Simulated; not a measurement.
# 1T-SiSe2 monolayer in a perpendicular field, part 2 of 3

Wanted: the out-of-plane response of the 1T-SiSe2 monolayer. A positive field points along +c.

Plane-wave DFT, PBE-D3(BJ), built-in PAW (the session's first sound run).

So far. Step 2 (Relaxation): The lattice constant a goes from 3.510 to 3.474 Å.

## (3) Atoms held, field 0, start network

A sawtooth potential applies the field, turning back in the middle of the vacuum. With the dipole correction the typed value is the field outside the slab. The induced dipole is small, so the SCF threshold is tight.

The cell differs from the one that the last finished run ended in (c 34.608 → 20.875 Å).

input.yaml

```yaml
crystal:
  lattice:
    - [3.4736332875, 0.0, 0.0]
    - [-1.7368166437, 3.0082546704, 0.0]
    - [0.0, 0.0, 20.8749215812]
  atoms:
    - { symbol: Se, position: [0.6666666667, 0.3333333333, 0.4311393442] }
    - { symbol: Si, position: [0.0, 0.0, 0.5] }
    - { symbol: Se, position: [0.3333333333, 0.6666666667, 0.5688606558] }
kpoints:
  mp_grid: { grid: [18, 18, 1] }
  band_path:
    path: [[0, 0, 0], [0.5, 0, 0], [0.33333333, 0.33333333, 0], [0, 0, 0]]
    npoints: 16
hamiltonian:
  xc: pbe
  dispersion: d3bj
scf:
  occupations: { method: fermi_dirac, width: 0.05 }
  convergence: { dr2_threshold: 1.0e-10 }
efield:
  axis: 3
  dipole_correction: true
  ramp_position: 0.97
  ramp_width: 0.06
  amplitude: 0
output:
  dos: { projected: true, e_range: [-6, 5] }
  bader: true
  write_potential: true
  write_density: true
  volumetric_format: npy
  elf: true
```

Run with:

```sh
$ dft run input.yaml --threads 2 --pin off --max-ram 3072MiB --backend cpu --events-out ev --progress --plain --runs-dir out
```

Numbers of over 12 decimals in the logs are rounded to 6 here.

The log of the run:

```text
[...]
Crystal: 3 atoms, lattice volume = 218.134 Å³
Basis set: ecut = 420 eV, 4263 PW (Γ)
Bands: 22, of which v1, the nominal top of the filled ones, is band 18 counted from 1 (17 counted from 0)
Symmetry: 6 space group operations
k-points: 37 of 324 (time reversal used)
[...]
SCF iter   1: F=—  HF=-11575.778288 eV  |F-HF|=—  |Δ(HF+E_count)|=         —  Δρ=1.02e-3  dr2=4.29e-3  ethr=1.77e-3  p=0.000 e·Å  D=1.44e-14 V/Å  ΔV_dip=-0.00 eV  dr2_dipole=1.01e-8  V_vac-E_F(+/−)=5.20/5.20 eV  ⟨swp⟩=8.9  Hψ=4748  notcnv=0
efield: sawtooth ramp at fractional position 0.9700 (set: `efield.ramp_position`, or a place that a band, a saddle search or an elastic batch's reference lends), width 0.0600; the density the first Hamiltonian is built on has a dipole p = 0.000 e·Å; the dipole correction subtracts the counter field D = 1.44e-14 V/Å, which shifts the + side's vacuum level by -0.00 eV against the − side's; the planar-averaged density in the ramp window peaks in size at 6.0e-6 e/Å³
[...]
SCF iter   2: F=—  HF=-11575.779296 eV  |F-HF|=—  |Δ(HF+E_count)|=   1.01e-3  Δρ=7.42e-4  dr2=3.49e-3  ethr=1.19e-5  p=0.000 e·Å  D=6.48e-5 V/Å  ΔV_dip=-0.00 eV  dr2_dipole=2.78e-7  V_vac-E_F(+/−)=5.33/5.34 eV  ⟨swp⟩=3.1  Hψ=1647  notcnv=0
[...]
SCF iter  10: F=-11575.779457 eV  HF=-11575.779457 eV  |F-HF|=3.82e-11  |Δ(HF+E_count)|=  1.29e-10  Δρ=8.48e-8  dr2=1.17e-11  ethr=1.00e-12  p=-0.000 e·Å  D=-2.67e-7 V/Å  ΔV_dip=0.00 eV  dr2_dipole=7.73e-13  V_vac-E_F(+/−)=5.31/5.31 eV  ⟨swp⟩=3.1  Hψ=2887  notcnv=0
SCF 1 converged in 10 iterations: F = -11575.779457 eV  dr2 = 1.17e-11
[...]
NSCF: frozen V_eff on 49 k-points
efield: sawtooth ramp at fractional position 0.9700 (kept from the solve that this one continues, or follows in the run), width 0.0600; the density the first Hamiltonian is built on has a dipole p = -0.000 e·Å; the dipole correction subtracts the counter field D = -2.67e-7 V/Å, which shifts the + side's vacuum level by +0.00 eV against the − side's; the planar-averaged density in the ramp window peaks in size at 2.9e-6 e/Å³
WARN: The output density's exchange-correlation potential varies sharply where the density is thin. Do not read a vacuum level from v_tot or v_xc, or from such a field of the output density. On a cell that repeats whose density bears no net charge and no dipole along the vacuum's axis use v_es (v_loc + v_h of the components); under efield.dipole_correction with no amplitude use v_es + v_field, which holds any externa [...]
SCF converged after 10 iterations
Free energy (F): -11575.779457 eV
[...]
Internal energy: -11575.779175 eV  (E = F + TS)
E sigma→0 (E₀):  -11575.779316 eV
Entropy (-TS):   -0.000281 eV (-0.094 meV/atom)
Fermi energy:    -1.285585 eV
Dipole field:    D = 0.000001 V/Å  (p = 0.000001 e·Å, saw-weighted, corrected)
Work function:   Φ+ = 5.3090 eV   Φ− = 5.3090 eV
Levels:          The Fermi level and band energies are counted from a zero that moves with the ramp; work functions are not
[...]
--- Band table (eV; the first three rows and the last of 37) ---
  k-point 0: bands = [... 14 lower, -2.0385, -2.0385, -1.8578, -1.8578, 0.8347, 2.0579, 2.8319, 2.8319]
  k-point 1: bands = [... 14 lower, -2.6078, -2.3319, -1.9696, -1.6645, 1.1264, 2.3197, 2.7375, 2.9100]
  k-point 2: bands = [... 14 lower, -3.0352, -2.7428, -2.5149, -1.5399, 1.4944, 2.3679, 3.1386, 3.2076]
  k-point 36: bands = [... 14 lower, -6.4061, -5.9911, -2.8663, -2.8663, 0.4566, 3.9267, 3.9267, 5.0060]
--- Bader charges: 3 sites ---
  site symbol  charge [e]  shift [e]
     0     Se     -0.8318     0.0060
     1     Si      1.6636     0.0120
     2     Se     -0.8318     0.0060
  estimated error of the sums over rays = 3.7e-4 e
```

Wall time 25 s (2 threads of Arm Neoverse V1, shared host); peak memory 0.5 GiB; 50 s of CPU time.

Numbers from this step:

- energy at zero smearing: -11575.7793 eV
- dipole along the normal: 1.04e-6 e·Å
- gap along the path: 0.4464 eV
- smallest direct gap along the path: 1.107 eV
- ionisation energy, upper face: 5.554 eV
- electron affinity, upper face: 5.108 eV
- gap, the smaller of path and mesh: 0.4464 eV

Running mean over a fixed 2.8 Å (it still follows the layers) of the planar mean; the ramp of the sawtooth is left out. Table of electron's electrostatic potential energy less the Fermi level by z:

```csv
z (Å),electron's electrostatic potential energy less the Fermi level (eV)
2.90,5.31
3.33,5.31
3.77,5.31
4.06,5.31
4.49,5.31
4.93,5.31
5.36,5.30
5.80,5.28
6.09,5.25
6.52,5.08
6.96,4.45
7.39,3.19
7.83,1.71
8.26,0.0883
8.55,-1.10
8.99,-3.24
9.42,-5.33
9.86,-6.32
10.29,-6.59
10.58,-6.59
11.02,-6.32
11.45,-5.33
11.89,-3.24
12.32,-1.10
12.61,0.0883
13.05,1.71
13.48,3.19
13.92,4.45
14.35,5.08
14.79,5.25
15.08,5.28
15.51,5.30
15.95,5.31
16.38,5.31
16.82,5.31
17.11,5.31
17.54,5.31
17.98,5.31
```

The density of states has structure finer than the step of the table below, so its rows give means over 0.2 eV, whole bins alone (the curve runs from -6 to 2.19 eV). Peaks (eV: height): -5.53: 3.14, -3.22: 3.58, -1.78: 4.20, -1.42: 9.52, -1.01: 7.42, 1.77: 3.99.

The density of states by energy, zero at the Fermi level of the run, which the smearing sets inside the gap; means over each step:

```csv
energy (eV),density of states (states/eV a cell)
-5.8,1.22
-5.6,1.93
-5.4,1.51
-5.2,0.851
-5.0,1.01
-4.8,0.989
-4.6,1.04
-4.4,1.25
-4.2,1.42
-4.0,1.39
-3.8,1.55
-3.6,1.71
-3.4,2.83
-3.2,2.65
-3.0,1.34
-2.8,1.07
-2.6,0.868
-2.4,0.812
-2.2,1.20
-2.0,2.13
-1.8,3.02
-1.6,2.84
-1.4,4.82
-1.2,2.17
-1.0,4.07
-0.8,1.66
-0.6,1.20
-0.4,1.21
-0.2,0.108
0.0,0
0.2,0.0971
0.4,0.444
0.6,0.461
0.8,0.501
1.0,0.552
1.2,0.622
1.4,0.688
1.6,0.926
1.8,1.80
2.0,1.05
```

Projected DOS per atom over height of the atomic layer and energy from the Fermi level. Layers: Se Si Se from below.

Ten even steps from '_' (0.02 states/eV) to '@' (1.67 states/eV), each cell a mean:
```
..::..
..::..
__..__
__..__
__..__
______
..__..
--__--
%%__%%
@@__@@
##..##
==..==
......
::..::
++--++
==--==
::::::
::::::
::..::
......
------
::::::
```
Columns: height of the atomic layer (Å) from 9 to 11.9; rows upwards: energy from the Fermi level (eV) from -5.96 to 2.14.

Electronic bands along the path, in eV, zero at the Fermi level of the run, which the smearing sets inside the gap:

```csv
point,band 15,band 16,band 17,band 18,band 19,band 20,band 21,band 22
Γ,-0.75,-0.75,-0.57,-0.57,2.12,3.34,4.12,4.12
halfway,-2.91,-2.43,-1.51,-0.44,1.68,4.24,5.12,5.29
M,-3.21,-3.20,-1.53,-0.91,0.20,3.96,4.51,5.20
halfway,-4.47,-3.57,-1.69,-1.41,1.47,4.79,5.14,5.57
K,-5.12,-4.71,-1.58,-1.58,1.74,5.21,5.21,6.29
halfway,-4.11,-2.23,-1.75,-1.03,2.47,4.26,5.32,5.43
Γ,-0.75,-0.75,-0.57,-0.57,2.12,3.34,4.12,4.12
```

The electronic bands as a text plot (rows in eV, shown from -8.2 to 4.1 only):

```
    3.9 |++++++++        ++++++                           +++++++
    3.3 |++                                                    ++
    2.8 |   ++++                                       ++++++
    2.3 |+++    +                               +++++++      ++++
    1.8 |        +++                ++++++++++++
    1.3 |           ++            ++
    0.8 |             +++       ++
    0.3 |                +++++++
   -0.3 | **********                                         ***
   -0.8 |****       ***********                 ****** **********
   -1.3 |  ****    ********************** ******      ***    **
   -1.8 |**********               *************    **************
   -2.3 |    ** ****                           *******    **
   -2.8 |        ********                        **      ***
   -3.4 |      *    ****************            *      ***
   -3.9 |       *               **  **       ***    ***
   -4.4 |        ***              **  **  ***  *******
   -4.9 |           **              ***********    *
   -5.4 |             ***           ****  *********
   -5.9 |                ***********
   -6.4 |***********                                  ***********
   -7.0 |           **                             ***
   -7.5 |             ***                       ***
   -8.0 |                ***                 ***
         Γ                   M           K                      Γ
```

Electrostatic potential energy in the ca plane at fractional y = 0.000, with atoms of Si within 0.2 Å of it. With pseudopotentials it is smooth inside the atoms' cores, unlike the true potential.

Values in eV, 5 rows by 16 columns, each cell a mean:
```
  4   4   4   4   4   4   3  -1 -22 -18   1   3   4   4   4   4
  4   4   4   4   4   4   2  -3  -5  -4  -2   3   4   4   4   4
  4   4   4   4   4   4   1  -7  -1  -2  -6   2   4   4   4   4
  4   4   4   4   4   4   2  -2 -10  -7  -1   3   4   4   4   4
  4   4   4   4   4   4   3  -1 -24 -20   1   3   4   4   4   4
```
Columns run along c (16.0 Å, from fractional 0.08 to 0.85 of the cell; values clipped at the 3rd and 97th percentile), rows up along a (3.5 Å). Atoms in or near the plane, at fractional coordinates: Si at (0.50, 0.00).

ELF in the ca plane at fractional y = 0.000, with atoms of Si within 0.2 Å of it. It is the smooth field of the valence electrons, not physical close to the nuclei.

Values, 5 rows by 16 columns, each cell a mean:
```
0.00 0.00 0.00 0.00 0.00 0.01 0.08 0.32 0.44 0.49 0.23 0.05 0.01 0.00 0.00 0.00
0.00 0.00 0.00 0.00 0.00 0.10 0.47 0.63 0.52 0.57 0.61 0.39 0.06 0.00 0.00 0.00
0.00 0.00 0.00 0.00 0.01 0.19 0.66 0.69 0.36 0.46 0.71 0.58 0.11 0.00 0.00 0.00
0.00 0.00 0.00 0.00 0.00 0.06 0.34 0.55 0.57 0.61 0.51 0.27 0.04 0.00 0.00 0.00
0.00 0.00 0.00 0.00 0.00 0.01 0.04 0.25 0.38 0.41 0.17 0.03 0.00 0.00 0.00 0.00
```
Columns run along c (16.0 Å, from fractional 0.08 to 0.85 of the cell), rows up along a (3.5 Å). Atoms in or near the plane, at fractional coordinates: Si at (0.50, 0.00).

Valence density in the ca plane at fractional y = 0.000, with atoms of Si within 0.2 Å of it. It is the smooth field of the valence electrons, not physical close to the nuclei.

Ten even steps from '0' (0.00 e/Å³) to '9' (0.47 e/Å³), each cell a mean:
```
00000000000000000001257425742100000000000000
00000000000000000012467767753210000000000000
00000000000000000124677666776421000000000000
00000000000000000147986434689731000000000000
00000000000000000248986434699741000000000000
00000000000000000136776545677531000000000000
00000000000000000013567777765310000000000000
00000000000000000011357657753100000000000000
00000000000000000001256314642100000000000000
```
Columns run along c (16.0 Å, from fractional 0.08 to 0.85 of the cell), rows up along a (3.5 Å). Atoms in or near the plane, at fractional coordinates: Si at (0.50, 0.00).

The gap is 0.45 eV, with the valence edge 5.55 eV and the conduction edge 5.11 eV under the upper vacuum level.

## (4) Atoms held, field 0.1 V/Å

input.yaml, as its differences from that of step 3:

```diff
@@ -23,8 +23,6 @@
   dipole_correction: true
-  ramp_position: 0.97
-  ramp_width: 0.06
-  amplitude: 0
+  ramp_position: 0.9473
+  ramp_width: 0.1054
+  amplitude: 0.1
 output:
-  dos: { projected: true, e_range: [-6, 5] }
-  bader: true
   write_potential: true
@@ -32,2 +30 @@
   volumetric_format: npy
-  elf: true
```

The log of the run:

```text
[...]
Crystal: 3 atoms, lattice volume = 218.134 Å³
Basis set: ecut = 420 eV, 4263 PW (Γ)
Bands: 22, of which v1, the nominal top of the filled ones, is band 18 counted from 1 (17 counted from 0)
Symmetry: 6 space group operations
k-points: 37 of 324 (time reversal used)
[...]
--- Band table (eV; the first three rows and the last of 37) ---
  k-point 0: bands = [... 14 lower, -2.0392, -2.0392, -1.8580, -1.8580, 0.8335, 2.0572, 2.8314, 2.8314]
  k-point 1: bands = [... 14 lower, -2.6084, -2.3325, -1.9700, -1.6650, 1.1252, 2.3188, 2.7345, 2.9095]
  k-point 2: bands = [... 14 lower, -3.0357, -2.7434, -2.5153, -1.5404, 1.4934, 2.3643, 3.1381, 3.1951]
  k-point 36: bands = [... 14 lower, -6.4048, -5.9916, -2.8731, -2.8604, 0.4561, 3.9187, 3.9333, 5.0052]
[key lines of the parts left out:]
SCF converged after 11 iterations
Free energy (F): -11575.780930 eV
Fermi energy:    -1.286070 eV
Dipole field:    D = 0.024452 V/Å  (p = 0.029477 e·Å, saw-weighted, corrected)
```

The job ended after 15 s (2 threads; peak memory 0.48 GiB).

The dipole is 0.0295 e·Å, and the gap 0.446 eV.

## (5) Atoms held, field -0.1 V/Å

input.yaml, as its differences from that of step 4:

```diff
@@ -25,3 +25,3 @@
   ramp_width: 0.1054
-  amplitude: 0.1
+  amplitude: -0.1
 output:
```

The log of the run:

```text
[...]
Crystal: 3 atoms, lattice volume = 218.134 Å³
Basis set: ecut = 420 eV, 4263 PW (Γ)
Bands: 22, of which v1, the nominal top of the filled ones, is band 18 counted from 1 (17 counted from 0)
Symmetry: 6 space group operations
k-points: 37 of 324 (time reversal used)
[...]
--- Band table (eV; the first three rows and the last of 37) ---
  k-point 0: bands = [... 14 lower, -2.0392, -2.0392, -1.8580, -1.8580, 0.8335, 2.0572, 2.8314, 2.8314]
  k-point 1: bands = [... 14 lower, -2.6084, -2.3325, -1.9700, -1.6650, 1.1252, 2.3188, 2.7345, 2.9095]
  k-point 2: bands = [... 14 lower, -3.0357, -2.7434, -2.5153, -1.5404, 1.4934, 2.3643, 3.1381, 3.1951]
  k-point 36: bands = [... 14 lower, -6.4048, -5.9916, -2.8731, -2.8604, 0.4561, 3.9187, 3.9333, 5.0052]
[key lines of the parts left out:]
SCF converged after 11 iterations
Free energy (F): -11575.780930 eV
Fermi energy:    -1.286070 eV
Dipole field:    D = -0.024452 V/Å  (p = -0.029477 e·Å, saw-weighted, corrected)
```

Elapsed: 15 s, on 2 threads; peak memory 0.48 GiB.

The dipole is -0.0295 e·Å, and the gap 0.446 eV.

## (6) Single point, field 0.2 V/Å

input.yaml, as its differences from that of step 5:

```diff
@@ -25,3 +25,3 @@
   ramp_width: 0.1054
-  amplitude: -0.1
+  amplitude: 0.2
 output:
```

The log of the run:

```text
[...]
Crystal: 3 atoms, lattice volume = 218.134 Å³
Basis set: ecut = 420 eV, 4263 PW (Γ)
Bands: 22, of which v1, the nominal top of the filled ones, is band 18 counted from 1 (17 counted from 0)
Symmetry: 6 space group operations
k-points: 37 of 324 (time reversal used)
[...]
--- Band table (eV; the first three rows and the last of 37) ---
  k-point 0: bands = [... 14 lower, -2.0414, -2.0414, -1.8588, -1.8588, 0.8301, 2.0551, 2.8300, 2.8300]
  k-point 1: bands = [... 14 lower, -2.6100, -2.3342, -1.9713, -1.6662, 1.1213, 2.3158, 2.7217, 2.9081]
  k-point 2: bands = [... 14 lower, -3.0373, -2.7450, -2.5166, -1.5418, 1.4905, 2.3525, 3.1341, 3.1366]
  k-point 36: bands = [... 14 lower, -6.4045, -5.9930, -2.8809, -2.8554, 0.4546, 3.9093, 3.9385, 5.0027]
[key lines of the parts left out:]
SCF converged after 11 iterations
Free energy (F): -11575.785352 eV
Fermi energy:    -1.287513 eV
Dipole field:    D = 0.048909 V/Å  (p = 0.058959 e·Å, saw-weighted, corrected)
```

It took 16 s on 2 threads; peak memory 0.48 GiB; 31 s of CPU time.

The dipole is 0.0590 e·Å, and the gap 0.446 eV.

## (7) Atoms held, field -0.2 V/Å

input.yaml, as its differences from that of step 6:

```diff
@@ -25,3 +25,3 @@
   ramp_width: 0.1054
-  amplitude: 0.2
+  amplitude: -0.2
 output:
```

The log of the run:

```text
[...]
Crystal: 3 atoms, lattice volume = 218.134 Å³
Basis set: ecut = 420 eV, 4263 PW (Γ)
Bands: 22, of which v1, the nominal top of the filled ones, is band 18 counted from 1 (17 counted from 0)
Symmetry: 6 space group operations
k-points: 37 of 324 (time reversal used)
[...]
--- Band table (eV; the first three rows and the last of 37) ---
  k-point 0: bands = [... 14 lower, -2.0414, -2.0414, -1.8588, -1.8588, 0.8301, 2.0551, 2.8300, 2.8300]
  k-point 1: bands = [... 14 lower, -2.6100, -2.3342, -1.9713, -1.6662, 1.1213, 2.3158, 2.7217, 2.9081]
  k-point 2: bands = [... 14 lower, -3.0373, -2.7450, -2.5166, -1.5418, 1.4905, 2.3525, 3.1341, 3.1366]
  k-point 36: bands = [... 14 lower, -6.4045, -5.9930, -2.8809, -2.8554, 0.4546, 3.9093, 3.9385, 5.0027]
[key lines of the parts left out:]
SCF converged after 11 iterations
Free energy (F): -11575.785352 eV
Fermi energy:    -1.287513 eV
Dipole field:    D = -0.048909 V/Å  (p = -0.058959 e·Å, saw-weighted, corrected)
```

Run time: 16 s. Hardware: 2 threads; peak memory 0.48 GiB; 31 s of CPU time.

The dipole is -0.0590 e·Å, and the gap 0.446 eV.

## (8) Single point, field 0.35 V/Å

input.yaml, as its differences from that of step 7:

```diff
@@ -23,6 +23,8 @@
   dipole_correction: true
-  ramp_position: 0.9473
-  ramp_width: 0.1054
-  amplitude: -0.2
+  ramp_position: 0.9192
+  ramp_width: 0.1615
+  amplitude: 0.35
 output:
+  dos: { projected: true, e_range: [-6, 5] }
+  bader: true
   write_potential: true
@@ -30 +32,2 @@
   volumetric_format: npy
+  elf: true
```

The log of the run:

```text
[...]
Crystal: 3 atoms, lattice volume = 218.134 Å³
Basis set: ecut = 420 eV, 4263 PW (Γ)
Bands: 22, of which v1, the nominal top of the filled ones, is band 18 counted from 1 (17 counted from 0)
Symmetry: 6 space group operations
k-points: 37 of 324 (time reversal used)
[...]
k-point 2: bands = [... 14 lower, -3.0412, -2.7491, -2.5198, -1.5452, 1.4820, 2.3062, 2.8356, 3.1329]
  k-point 36: bands = [... 14 lower, -6.4057, -5.9967, -2.8940, -2.8494, 0.4505, 3.8927, 3.9437, 4.9962]
--- Bader charges: 3 sites ---
  site symbol  charge [e]  shift [e]
     0     Se     -0.8511     0.0061
     1     Si      1.6633     0.0120
     2     Se     -0.8122     0.0059
  estimated error of the sums over rays = 3.8e-4 e
[key lines of the parts left out:]
SCF converged after 11 iterations
Free energy (F): -11575.797515 eV
Fermi energy:    -1.291227 eV
Dipole field:    D = 0.085626 V/Å  (p = 0.103221 e·Å, saw-weighted, corrected)
```

Elapsed: 28 s, on 2 threads; peak memory 0.49 GiB.

The dipole is 0.103 e·Å, and the gap 0.446 eV.

[end of part 2 of 3]

[Logs are printed without paths, hosts, clocks, repeated set-up lines and the standing remarks that a program may print on its own settings, such as how far it seeks lower states.]

[Hosts, paths, dates, database ids (printed as entryN), source tags and the programs' standing remarks are cut or masked in the printed files.]

[Maps of the electrostatic potential energy from the program leave out the sawtooth potential of an applied field or a dipole correction, so their vacuum need not be flat; planar profiles and work functions include it.]

[The density of states shown here was stored with 400 of the rows of the run's finer table, so its peaks can read low, often by over a quarter, or be missed, and its means over a window can be off by a tenth or more.]
